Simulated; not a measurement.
Entries from a set of simulations; values are calculated unless marked as measured.

```json
{"subject": "CdBr2 (model cell, started as fluorite): phonons and vibrational spectra", "lattice_ang": [[0.0, 3.4305, 3.4305], [3.4305, 0.0, 3.4305], [3.4305, 3.4305, 0.0]], "atoms": [["Cd", 1.0, 1.0, 0.0], ["Br", 0.25, 0.25, 0.25], ["Br", 0.75, 0.75, 0.75]], "method": "DFT PBEsol, scalar-relativistic, plane waves, norm-conserving pseudopotentials", "program": "unnamed code", "settings_of_one_run": "cutoff 1387.78 eV, 8×8×8 k-mesh, 2×2×2 q-mesh, fixed occupations", "cost": "2 runs, 5.3 min in all on 4 threads of Arm Neoverse V2, shared host (the runs of this entry)", "notes": "The structure was built from a prototype and need not be the compound’s stable phase. The program’s warnings: metallic iterate, phonon interpolation lacks quadrupole term and vibrations at or below zero. The program warns that the interpolation holds no quadrupole term, so branches close to Γ can be off in this crystal. The starting cell was built on a prototype and not taken from a measurement, so the phase need not exist. With the macroscopic field of the longitudinal modes the top of the zone-centre spectrum lies at 133 cm⁻¹, against 120 cm⁻¹ without it. With the field response the log warns that the k mesh is coarse for the force constants too, so the frequencies may not be converged. These are harmonic frequencies at zero temperature: anharmonic shifts, linewidths and thermal expansion are left out.", "results": {"space_group_within_0p01_a": "Fm-3m", "volume_per_atom": "26.9 Å³", "gap_on_the_k_mesh": "0.265 eV", "highest_optical_mode_at_the_zone_centre_no_lo_to_term": "120 cm⁻¹", "top_of_the_zone_centre_spectrum_with_the_field": "133 cm⁻¹", "lowest_optical_zone_centre_mode": "56.8 cm⁻¹", "mean_high_frequency_dielectric_constant": "5.99", "mean_static_dielectric_constant": "32.9", "largest_born_charge_third_of_the_trace": "3.06 e", "lowest_mode_on_the_q_mesh_acoustic_modes_at_gamma_apart": "-110 cm⁻¹", "highest_frequency_on_the_path_or_at_a_solved_wavevector": "158 cm⁻¹", "imaginary_modes_on_the_2x2x2_q_mesh": "yes"}}
```

[Logs are printed without paths, hosts, clocks, repeated set-up lines and the standing remarks that a program may print on its own settings, such as how far it seeks lower states.]

[Hosts, paths, dates, database ids (printed as entryN), source tags and the programs' standing remarks are cut or masked in the printed files.]
